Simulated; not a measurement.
# Quasiparticle gap of WS2 (Tungstenite)

Wanted: the gap of WS2 (Tungstenite) with a many-body correction, and the time that it takes.

Program: an electronic-structure code. Level of theory: PBE, then G0W0 on it, plane waves, PAW. Results are calculated unless marked as measured.

The database entry behind the starting cell differs from later determinations by our own check (an axis about 1.4 % long against later determinations), so it need not match the best structure at ambient conditions.

## (1) The structure

Symmetry: P6_3/mmc, No. 194, hexagonal system. The conventional cell has a = 3.180 Å, b = 3.180 Å, c = 12.500 Å, α = 90.00°, β = 90.00°, γ = 120.00°. Nearest to W lie 6 S at 2.41 Å. Nearest to S lie 3 W at 2.41 Å. Farther neighbours and most contacts between anions are not listed.

The cell and positions come from the Crystallography Open Database and are kept as given unless a step says otherwise. Spin-orbit coupling is left out unless a step names it. The default PAW set here is soft_2. Its files were made with PBE.

## (2) Bands along the symmetry lines

Levels along a band path and on the mesh show where this functional puts the band edges.

This step: DFT, PBE, plane waves, PAW.

Input file input.yaml:

```yaml
crystal:
  lattice:
    - [3.18, 0.0, 0.0]
    - [-1.59, 2.753960784, 0.0]
    - [0.0, 0.0, 12.5]
  atoms:
    - { symbol: W, position: [0.3333333333, 0.6666666667, 0.25] }
    - { symbol: W, position: [0.6666666667, 0.3333333333, 0.75] }
    - { symbol: S, position: [0.3333333333, 0.6666666667, 0.625] }
    - { symbol: S, position: [0.6666666667, 0.3333333333, 0.125] }
    - { symbol: S, position: [0.3333333333, 0.6666666667, 0.875] }
    - { symbol: S, position: [0.6666666667, 0.3333333333, 0.375] }
kpoints:
  mp_grid: { grid: [12, 12, 2] }
  band_path:
    path:
      - [[0.0, 0.0, 0.0], [0.5, 0.0, 0.0], [0.33333333, 0.33333333, 0.0], [0.0, 0.0, 0.0], [0.0, 0.0, 0.5], [0.5, 0.0, 0.5], [0.33333333, 0.33333333, 0.5], [0.0, 0.0, 0.5]]
      - [[0.5, 0.0, 0.5], [0.5, 0.0, 0.0]]
      - [[0.33333333, 0.33333333, 0.5], [0.33333333, 0.33333333, 0.0]]
    npoints: 10
hamiltonian:
  xc: pbe
scf:
  occupations: { method: fermi_dirac, width: 0.02 }
  n_extra_bands: 6
output:
  eigenvalues: true
  forces: true
  stress: true
  write_density: true
  write_potential: true
  elf: true
  volumetric_format: npy
```

The run is started by

```sh
> dft run input.yaml --threads 3 --pin off --max-ram 64512MiB --backend cuda --events-out ev --progress --plain --runs-dir out --devices 1 --max-vram 24GiB  # rebuilt from the run's record
```

Numbers of over 12 decimals in the logs are rounded to 6 here.

The log of the run:

```text
scf.n_extra_bands = 6 over 26 filled bands (N_el = 52.0): the run solves 32 bands
GPUs: using 1 of 1 available (devices: 1).
Engine: dft, x86_64-unknown-linux-gnu
Pseudopotentials: kind: paw
Pseudopotential: W, paw, valence charge 14, recommended cutoff 420 eV (normal), W.paw
Pseudopotential: S, paw, valence charge 6, recommended cutoff 420 eV (normal), S.paw
Functional definition: PBE
  parameter kappa = 0.804
  parameter beta = 0.066725
  exchange = pbe_x(kappa = kappa, mu = beta*pi^2/3)
  correlation = pbe_c(beta = beta)
device memory: the entry about to start is reckoned to put 2.7 GiB on a device that reports 64.2 GiB free (of which the cap on the GPU budget leaves the run 24.0 GiB)
GPU FFT provider: cuFFT
GPU libraries: cuBLAS 13.8.2, cuFFT 12.4.0, cuSOLVER 12.3.4
Crystal: 6 atoms, lattice volume = 109.470 Å³
Basis set: ecut = 420 eV, 2129 PW (Γ), exchange–correlation on 48×48×180 points (8 copies of the dense FFT grid, shifted against one another)
Bands: 32, of which v1, the nominal top of the filled ones, is band 26 counted from 1 (25 counted from 0)
Symmetry: 24 space group operations
Space group: P63/mmc (ITA 194), of the structure as read, at distance tolerance 4.8e-5 Å
k-points: 38 of 288
Non-local potential: W, projectors of the file, l = 0: 3, l = 1: 2, l = 2: 2, l = 3: 1
Non-local potential: S, projectors of the file, l = 0: 2, l = 1: 2, l = 2: 2
PAW form: soft (Blöchl's): semilocal exchange-correlation on the pseudo side does not see the compensation charge
PAW one-centre angular grid: W, 590 points (default); XC on 64 Gauss nodes
PAW one-centre angular grid: S, 110 points (default); XC on 64 Gauss nodes
Initial density: superposition of atomic densities (neutral atoms: chi_scale 0, normalization atom), corrected by the library's trained network
Initial wavefunctions: pseudopotential atomic-orbital guess
GPU buffer pool allocated for 51840 grid points (all kernels)
GPU transforms: local potential and band sums: pruned to the plane-wave sphere, on 24×24×90
Functional: x = pbe(κ = 0.804, μ = 0.219515), c = pbe(β = 0.066725)
SCF iter   1: F=—  HF=-24382.790659 eV  |F-HF|=—  |Δ(HF+E_count)|=         —  Δρ=5.08e-3  dr2=1.58e-2  ethr=1.77e-3  ⟨swp⟩=6.8  Hψ=5856  notcnv=0
preconditioner: auto → Resta (q_TF=auto, 2.410 Å⁻¹)  ε∞=7.5  [insulator: Δε(μ)=1.041 eV  Ē_g=8.375 eV  σ=0.020 eV  W_gap=1.00  n_scr=26 (ndim 8)  ℏωp=21.3 eV  f_vac=0.025  D(μ)=0.00/eV (n_scr^D=0)  ε∞_Penn≈7.5]
SCF iter   2: F=—  HF=-24382.795210 eV  |F-HF|=—  |Δ(HF+E_count)|=   4.55e-3  Δρ=2.71e-3  dr2=2.08e-3  ethr=3.05e-5  ⟨swp⟩=2.7  Hψ=2146  notcnv=0  defer=19
SCF iter   3: F=—  HF=-24382.799007 eV  |F-HF|=—  |Δ(HF+E_count)|=   3.80e-3  Δρ=1.18e-3  dr2=4.41e-4  ethr=3.99e-6  ⟨swp⟩=2.0  Hψ=1903  notcnv=0  defer=19
SCF iter   4: F=—  HF=-24382.799968 eV  |F-HF|=—  |Δ(HF+E_count)|=   9.61e-4  Δρ=6.46e-5  dr2=5.57e-6  ethr=8.48e-7  ⟨swp⟩=2.0  Hψ=1957  notcnv=0  defer=19
SCF iter   5: F=—  HF=-24382.800044 eV  |F-HF|=—  |Δ(HF+E_count)|=   7.58e-5  Δρ=1.40e-5  dr2=2.54e-7  ethr=1.07e-8  ⟨swp⟩=2.0  Hψ=1981  notcnv=0  defer=19
SCF iter   6: F=-24382.800044 eV  HF=-24382.800044 eV  |F-HF|=1.36e-8  |Δ(HF+E_count)|=   4.29e-8  Δρ=4.91e-6  dr2=3.31e-8  ethr=1.92e-10  ⟨swp⟩=11.9  Hψ=9269  notcnv=0
SCF 1 converged in 6 iterations: F = -24382.800044 eV  dr2 = 3.31e-8
  greatest PAW one-centre occupation: 1.000 electrons in one spin orbital (limit 2), on the W atom at site 0 (counted from 0), in its partial waves of l = 0
device memory: the entry about to start is reckoned to put 4.1 GiB on a device that reports 74.1 GiB free (of which the cap on the GPU budget leaves the run 24.0 GiB)
NSCF: frozen V_eff on 93 k-points, pencils in batches of 32, up to order 144
SCF converged after 6 iterations
Free energy (F): -24382.800044 eV
Harris-Foulkes:  -24382.800044 eV  (|F-HF|=1.36e-8)
Internal energy: -24382.800044 eV  (E = F + TS)
E sigma→0 (E₀):  -24382.800044 eV
Fermi energy:    11.770600 eV
--- Per-component energies (eV) ---
  E_band       = -396.017835
  E_kinetic    = 1332.608774
  E_local      = -3640.450060  (includes V_loc(G=0)·N_el)
  E_nonlocal   = 114.706262
  E_hartree    = 1448.734663
  E_xc         = -924.382899
  E_vxc        = -830.174023  (∫ρ·V_xc dr)
  E_paw        = -19526.253548  (= ΣΔE_a)
  E_vpaw       = -270.179692  (= ΣTr[D̂ρ^β])
  E_aug_tail   = -0.000119  (compensation charges beyond the density's cutoff)
  E_ewald      = -3187.763116
  E_smearing   = -0.000000  (= −TS)
  E_closure    = -0.000000  (closes the sum)
  Σ components = -24382.800044   (vs F -24382.800044, Δ=0.00e0)
--- Forces (eV/Å), atoms counted from 1 ---
  atom   1  W      0.00000000     0.00000000     0.00000000
  atom   2  W      0.00000000    -0.00000000    -0.00000000
  atom   3  S     -0.00000000     0.00000000    -0.12938496
  atom   4  S     -0.00000000    -0.00000000    -0.12938496
  atom   5  S     -0.00000000     0.00000000     0.12938496
  atom   6  S     -0.00000000    -0.00000000     0.12938496
  max |Σ_I F_I| component: 6.94e-18 eV/Å
--- Stress (GPa, compression-positive) ---
        1.662283      -0.000000      -0.000000
        0.000000       1.662283      -0.000000
       -0.000000      -0.000000       3.507954
  P = ⅓ Tr σ = 2.2775 GPa (22.775 kbar)
--- Band table (eV; the first three rows and the last of 38) ---
[... rows of the band table ...]
```

It took 3.5 s on 1 × NVIDIA H100 80GB HBM3 (shared by 3 runs) with 3 threads of AMD EPYC 7R13 (Zen 3), shared host; peak memory 1 GiB; 5 s of CPU time.

In the SCF lines HF is the Harris–Foulkes energy and dr2 the Hartree energy of the density residual, in eV; the loop may stop once dr2 is under the threshold and the program's other checks hold. Hψ counts applications of the Hamiltonian.

Numbers from this step:

```yaml
pressure: 2.278 GPa
filled_bands: 26
gap: 1.046 eV
valence_top_at: Γ
conduction_bottom_at: k = (0.167, 0.167, 0.000)
least_direct_gap: 1.739 eV
```

Over mesh and path the gap is 1.046 eV, from k = Γ to k = (0.167, 0.167, 0.000). The least direct gap found is 1.739 eV, at k = (0.333, 0.333, 0.000).

Electronic bands along the path, in eV, zero at the top of the highest nominally filled band:

| point | band 23 | band 24 | band 25 | band 26 | band 27 | band 28 | band 29 | band 30 |
| --- | --- | --- | --- | --- | --- | --- | --- | --- |
| Γ | -2.27 | -1.57 | -1.09 | 0.00 | 2.25 | 2.25 | 2.25 | 2.25 |
| halfway | -2.57 | -1.87 | -1.56 | -1.45 | 1.39 | 1.83 | 2.01 | 2.27 |
| M | -2.02 | -1.85 | -1.67 | -1.51 | 2.20 | 2.24 | 2.56 | 2.77 |
| halfway | -2.92 | -2.60 | -1.20 | -0.99 | 1.85 | 1.93 | 2.78 | 2.83 |
| K | -2.90 | -2.90 | -0.74 | -0.57 | 1.17 | 1.17 | 2.19 | 3.26 |
| halfway | -2.10 | -1.82 | -1.53 | -1.49 | 1.05 | 1.79 | 2.03 | 2.15 |
| Γ | -2.27 | -1.57 | -1.09 | 0.00 | 2.25 | 2.25 | 2.25 | 2.25 |
| halfway | -2.27 | -2.08 | -0.70 | -0.07 | 2.24 | 2.24 | 2.25 | 2.25 |
| A | -2.29 | -2.29 | -0.30 | -0.30 | 2.24 | 2.24 | 2.24 | 2.24 |
| halfway | -2.30 | -2.30 | -1.47 | -1.47 | 1.77 | 1.77 | 1.91 | 1.91 |
| L | -1.94 | -1.94 | -1.57 | -1.57 | 2.22 | 2.22 | 2.68 | 2.68 |
| halfway | -2.81 | -2.81 | -1.09 | -1.09 | 1.89 | 1.89 | 2.82 | 2.82 |
| H | -3.03 | -3.03 | -0.66 | -0.66 | 1.17 | 1.17 | 2.65 | 2.65 |
| halfway | -2.01 | -2.01 | -1.50 | -1.50 | 1.40 | 1.40 | 2.15 | 2.15 |
| A | -2.29 | -2.29 | -0.30 | -0.30 | 2.24 | 2.24 | 2.24 | 2.24 |
| jump to L | -1.94 | -1.94 | -1.57 | -1.57 | 2.22 | 2.22 | 2.68 | 2.68 |
| halfway | -1.99 | -1.88 | -1.64 | -1.52 | 2.20 | 2.23 | 2.60 | 2.75 |
| M | -2.02 | -1.85 | -1.67 | -1.51 | 2.20 | 2.24 | 2.56 | 2.77 |
| jump to H | -3.03 | -3.03 | -0.66 | -0.66 | 1.17 | 1.17 | 2.65 | 2.65 |
| halfway | -2.96 | -2.96 | -0.71 | -0.60 | 1.17 | 1.17 | 2.31 | 3.06 |
| K | -2.90 | -2.90 | -0.74 | -0.57 | 1.17 | 1.17 | 2.19 | 3.26 |

The electronic bands as a text plot (rows in eV):

```
    3.1 |            ++++                                       +
    2.8 |        ++++    +                   +++++ +         +++
    2.5 |      +++++ +    +                 +     + +++      +++
    2.2 |++++++ +++++ +++++++ +++++++++   +++++        + ++++++ +
    1.9 | +++++++   +    + +++++      +++++    +        + +
    1.6 |  +  +      +   +    +                 +   +++ ++
    1.3 |   ++        +++ +  +                   +++   +       ++
    1.0 |                  ++
    0.7 |
    0.4 |
    0.1 |*                       **
   -0.2 | *                     *  **                      **
   -0.5 |  *           *       *   * *            *       *    **
   -0.8 |            ****     *   *   *          * *     *     **
   -1.1 |****      ***   *   *****     *      ***   *   *
   -1.4 |*** *   ***      ********      *    *       ***     **
   -1.7 |   ******          *     *      ****                **
   -2.1 |     *****        *****    ****   ***        ****** **
   -2.4 |**** ***         *     *****   ***          *     **
   -2.7 | ** *   ****** **     *     ** * ******    *     *  **
   -3.0 |   *       *****   ***        *       *****   ***     **
   -3.3 |                  *                          *
   -3.6 |                 *                          *
   -3.9 |            *****                      *****          **
         Γ        M    K         Γ A         L    H        A|M|HK
```

ELF in the ac plane at fractional y = 0.333, with atoms of W and S within 0.2 Å of it. It is the smooth field of the valence electrons, not physical close to the nuclei.

Values, 24 rows by 16 columns, each cell a mean:
```
0.18 0.28 0.36 0.37 0.31 0.22 0.12 0.06 0.04 0.03 0.03 0.03 0.03 0.03 0.04 0.09
0.57 0.68 0.73 0.74 0.70 0.60 0.45 0.28 0.14 0.07 0.05 0.04 0.05 0.10 0.21 0.39
0.70 0.75 0.76 0.76 0.75 0.71 0.62 0.47 0.31 0.20 0.16 0.15 0.17 0.25 0.40 0.58
0.65 0.71 0.72 0.72 0.71 0.67 0.57 0.42 0.30 0.25 0.24 0.24 0.23 0.26 0.36 0.52
0.33 0.45 0.52 0.53 0.48 0.37 0.27 0.28 0.41 0.54 0.60 0.61 0.57 0.46 0.31 0.25
0.21 0.24 0.33 0.34 0.27 0.20 0.31 0.57 0.71 0.55 0.27 0.23 0.46 0.69 0.65 0.39
0.21 0.29 0.37 0.39 0.32 0.23 0.26 0.47 0.64 0.63 0.50 0.48 0.60 0.67 0.54 0.31
0.46 0.57 0.62 0.62 0.59 0.50 0.37 0.28 0.29 0.37 0.44 0.45 0.40 0.31 0.26 0.33
0.70 0.74 0.75 0.74 0.74 0.71 0.63 0.49 0.34 0.25 0.21 0.20 0.22 0.29 0.43 0.59
0.67 0.74 0.77 0.77 0.75 0.69 0.57 0.41 0.25 0.15 0.11 0.10 0.12 0.19 0.34 0.53
0.45 0.59 0.66 0.66 0.61 0.49 0.33 0.18 0.09 0.04 0.03 0.02 0.03 0.05 0.13 0.27
0.07 0.11 0.15 0.16 0.13 0.09 0.05 0.05 0.08 0.11 0.15 0.15 0.13 0.09 0.05 0.05
0.17 0.06 0.02 0.02 0.04 0.12 0.30 0.50 0.66 0.76 0.81 0.82 0.78 0.70 0.56 0.37
0.57 0.25 0.08 0.06 0.17 0.47 0.74 0.86 0.90 0.91 0.91 0.91 0.91 0.91 0.88 0.79
0.70 0.41 0.18 0.14 0.32 0.62 0.80 0.83 0.74 0.46 0.23 0.20 0.36 0.67 0.82 0.82
0.66 0.40 0.20 0.18 0.32 0.58 0.77 0.82 0.76 0.53 0.30 0.26 0.43 0.70 0.82 0.80
0.32 0.20 0.15 0.15 0.18 0.28 0.44 0.58 0.66 0.66 0.64 0.63 0.65 0.67 0.62 0.50
0.21 0.27 0.33 0.35 0.31 0.25 0.21 0.23 0.25 0.27 0.26 0.26 0.27 0.26 0.24 0.20
0.21 0.22 0.26 0.27 0.25 0.23 0.25 0.32 0.38 0.40 0.40 0.40 0.41 0.39 0.34 0.26
0.47 0.26 0.15 0.14 0.22 0.40 0.61 0.73 0.76 0.71 0.62 0.60 0.68 0.75 0.76 0.66
0.70 0.44 0.21 0.18 0.35 0.62 0.79 0.82 0.71 0.38 0.12 0.09 0.26 0.63 0.81 0.82
0.67 0.36 0.14 0.11 0.27 0.58 0.79 0.85 0.82 0.68 0.54 0.52 0.63 0.79 0.85 0.82
0.44 0.17 0.05 0.04 0.11 0.34 0.63 0.80 0.88 0.92 0.93 0.93 0.93 0.90 0.84 0.70
0.07 0.03 0.03 0.03 0.03 0.05 0.13 0.26 0.40 0.52 0.59 0.60 0.55 0.44 0.30 0.16
```
Columns run along a (3.2 Å), rows up along c (12.5 Å). Atoms in or near the plane, at fractional coordinates: W at (0.67, 0.75), S at (0.67, 0.12), S at (0.67, 0.38).

Valence density in the ac plane at fractional y = 0.333, with atoms of W and S within 0.2 Å of it. It is the smooth field of the valence electrons, not physical close to the nuclei.

Values in e/Å³, 24 rows by 16 columns, each cell a mean:
```
0.1 0.1 0.1 0.1 0.1 0.1 0.1 0.0 0.0 0.0 0.0 0.0 0.0 0.0 0.0 0.1
0.2 0.2 0.3 0.3 0.3 0.2 0.2 0.1 0.1 0.1 0.1 0.1 0.1 0.1 0.1 0.1
0.4 0.5 0.5 0.5 0.5 0.4 0.3 0.2 0.2 0.1 0.1 0.1 0.1 0.2 0.2 0.3
0.4 0.5 0.5 0.5 0.5 0.5 0.4 0.4 0.4 0.4 0.4 0.4 0.4 0.4 0.4 0.4
0.4 0.4 0.4 0.4 0.4 0.4 0.5 0.8 1.4 2.2 2.8 2.9 2.4 1.7 0.9 0.5
0.5 0.3 0.3 0.3 0.3 0.4 0.8 2.1 4.0 5.1 4.8 4.7 5.2 4.5 2.7 1.1
0.4 0.3 0.3 0.3 0.3 0.4 0.7 1.6 3.1 4.4 4.7 4.7 4.6 3.6 2.0 0.9
0.4 0.4 0.4 0.4 0.4 0.4 0.4 0.5 0.8 1.1 1.4 1.5 1.2 0.9 0.6 0.4
0.4 0.5 0.6 0.6 0.5 0.5 0.4 0.3 0.3 0.2 0.2 0.2 0.2 0.3 0.3 0.4
0.3 0.4 0.4 0.5 0.4 0.4 0.3 0.2 0.1 0.1 0.1 0.1 0.1 0.1 0.2 0.2
0.1 0.2 0.2 0.2 0.2 0.1 0.1 0.1 0.1 0.0 0.0 0.0 0.0 0.1 0.1 0.1
0.0 0.0 0.0 0.1 0.0 0.0 0.0 0.0 0.0 0.0 0.1 0.1 0.1 0.0 0.0 0.0
0.1 0.0 0.0 0.0 0.0 0.1 0.1 0.1 0.2 0.2 0.3 0.3 0.3 0.2 0.1 0.1
0.2 0.1 0.1 0.1 0.1 0.2 0.3 0.5 0.7 0.9 1.0 1.0 1.0 0.8 0.6 0.3
0.4 0.2 0.1 0.1 0.2 0.3 0.6 0.9 1.1 0.9 0.6 0.5 0.8 1.1 1.0 0.7
0.4 0.3 0.2 0.2 0.3 0.4 0.6 0.9 1.1 1.0 0.8 0.7 1.0 1.1 1.0 0.7
0.4 0.4 0.4 0.4 0.4 0.4 0.5 0.5 0.6 0.7 0.7 0.7 0.7 0.7 0.6 0.5
0.5 0.7 0.8 0.9 0.8 0.6 0.4 0.4 0.3 0.3 0.3 0.3 0.3 0.3 0.3 0.4
0.4 0.6 0.7 0.7 0.6 0.5 0.4 0.4 0.4 0.4 0.4 0.4 0.4 0.4 0.4 0.4
0.4 0.3 0.3 0.3 0.3 0.4 0.5 0.7 0.9 0.9 0.9 0.9 1.0 0.9 0.7 0.6
0.4 0.3 0.2 0.2 0.2 0.4 0.6 0.9 1.1 0.9 0.5 0.4 0.8 1.1 1.0 0.7
0.3 0.2 0.1 0.1 0.1 0.3 0.5 0.8 1.0 1.0 0.9 0.9 1.0 1.1 0.9 0.6
0.1 0.1 0.1 0.0 0.1 0.1 0.2 0.3 0.5 0.6 0.7 0.7 0.7 0.5 0.4 0.2
0.0 0.0 0.0 0.0 0.0 0.0 0.1 0.1 0.1 0.1 0.1 0.1 0.1 0.1 0.1 0.1
```
Columns run along a (3.2 Å), rows up along c (12.5 Å). Atoms in or near the plane, at fractional coordinates: W at (0.67, 0.75), S at (0.67, 0.12), S at (0.67, 0.38).

(Part 1 of 2 ends here.)

[Paths, hosts, dates, memory and timing lines, banners, echoed tables and standing remarks are left out of the program output.]

[Logs are printed without paths, hosts, clocks, repeated set-up lines and the standing remarks that a program may print on its own settings, such as how far it seeks lower states.]

[Runs of the session that timed out or met a known fault of the program may be left out.]

[Cells called generated may have been cut or substituted from an entry of the Crystallography Open Database or the Materials Project.]

[Hosts, paths, dates, database ids (printed as entryN), source tags and the programs' standing remarks are cut or masked in the printed files.]

[Where an RPA ε∞ is given, it is that of the G0W0 mesh and is not shown converged in it. Names of k-points follow the symmetry that the program found, which can be lower than the space group named. Band edges on a path are those of the sampled points; other points can move an edge, and change direct to indirect where valleys lie close.]

[Hybrid gaps are those of their k-mesh and are not shown converged in it.]
